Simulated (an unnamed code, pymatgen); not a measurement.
# From a powder pattern to the unit cell

The list is the powder pattern of one crystalline phase, taken with neutrons of λ = 1.494 Å. It contains Y, Ni and Mn. Its calculated density is 6.34 g/cm³.

The pattern is calculated, not measured: kinematic powder neutron diffraction, constant wavelength, bound coherent scattering lengths of natural elements, Lorentz factor 1/(sin² θ cos θ), nuclear scattering alone (pymatgen; no thermal factor). Listed are the 25 strongest lines between 10° and 70°.

2θ in degrees (relative intensity): 13.065 (76), 23.677 (6.3), 26.304 (10), 26.881 (32), 30.225 (6.5), 33.523 (23), 35.482 (13), 38.566 (100), 40.491 (28), 46.434 (17), 47.285 (3.3), 47.829 (16), 48.448 (13), 49.800 (12), 52.757 (24), 54.043 (2.8), 54.152 (5.8), 54.470 (18), 55.403 (5.5), 57.629 (4.2), 59.757 (31), 59.770 (11), 64.415 (26), 66.540 (2.1), 68.867 (19)

Find the lattice, the cell and the symmetry.

A cell with orthorhombic axes accounts for every line: 1/d² = h²/a² + k²/b² + l²/c². Least squares over the listed lines gives 1/a² = 0.069626, 1/b² = 0.005799 and 1/c² = 0.073622 Å⁻².

| 2θ (°) | 1/d² obs | hkl | 1/d² calc |
| --- | --- | --- | --- |
| 13.065 | 0.02319 | 020 | 0.02319 |
| 23.677 | 0.07543 | 110 | 0.07542 |
| 26.304 | 0.09278 | 040 | 0.09278 |
| 26.881 | 0.09682 | 021 | 0.09682 |
| 30.225 | 0.12181 | 130 | 0.12181 |
| 33.523 | 0.14904 | 111 | 0.14905 |
| 35.482 | 0.16640 | 041 | 0.16640 |
| 38.566 | 0.19544 | 131 | 0.19544 |
| 40.491 | 0.21460 | 150 | 0.21459 |
| 46.434 | 0.27850 | 200 | 0.27850 |
| 47.285 | 0.28821 | 151 | 0.28822 |
| 47.829 | 0.29449 | 002 | 0.29449 |
| 48.448 | 0.30170 | 220 | 0.30170 |
| 49.800 | 0.31769 | 022 | 0.31768 |
| 52.757 | 0.35376 | 170 | 0.35376 |
| 54.043 | 0.36991 | 112 | 0.36991 |
| 54.152 | 0.37129 | 240 | 0.37128 |
| 54.470 | 0.37533 | 221 | 0.37532 |

(The table shows the first 18 lines; the rest index alike.) Cell: a = 3.7898 Å, b = 13.1321 Å, c = 3.6855 Å; volume 183.4 Å³. The axes may be named in another order, which changes the symbols below.

All indices obey h+k=2n, so the lattice is C-centred (C). The space group sets no further condition on zones or rows. Absences alone leave C222, Cmm2, C2mm, Cm2m and Cmmm; intensities must choose among them. The listed lines don't settle it: they also obey conditions that the true group lacks (for one, h0l: l=2n), since the lines that break them are weak, overlapped or out of range. Groups such as Cmc2_1, C2cm, Cmcm and C222_1, each with conditions of its own, can't be excluded from this list.

The cell's mass is ρV/1.6605 = 700 u, which 2 × Y2MnNi2 (350.14 u each) matches.

The structure behind the pattern is Y2MnNi2 in Cmmm (no. 65):

| site | atom | x | y | z |
| --- | --- | --- | --- | --- |
| 4j | Y | 0 | 0.3708 | 1/2 |
| 4i | Ni | 1/2 | 0.3046 | 0 |
| 2a | Mn | 0 | 0 | 0 |

The structure is made up (other elements in a known structure type) and was relaxed with DFT (PBEsol) in that symmetry; it need not be stable.

Run times and hardware (Y2MnNi2), all on 4 threads of Arm Neoverse V1, shared host:

| program | run | level | atoms | k-mesh | cutoff | wall time |
| --- | --- | --- | --- | --- | --- | --- |
| pymatgen | neutron powder pattern | – | – | – | – | 1.4 s |
| unnamed code | cell relaxation | PBEsol, spin-polarised | 5 | 8×8×8 | 420 eV | 2.4 min |

[A formula made up here can match a known compound.]
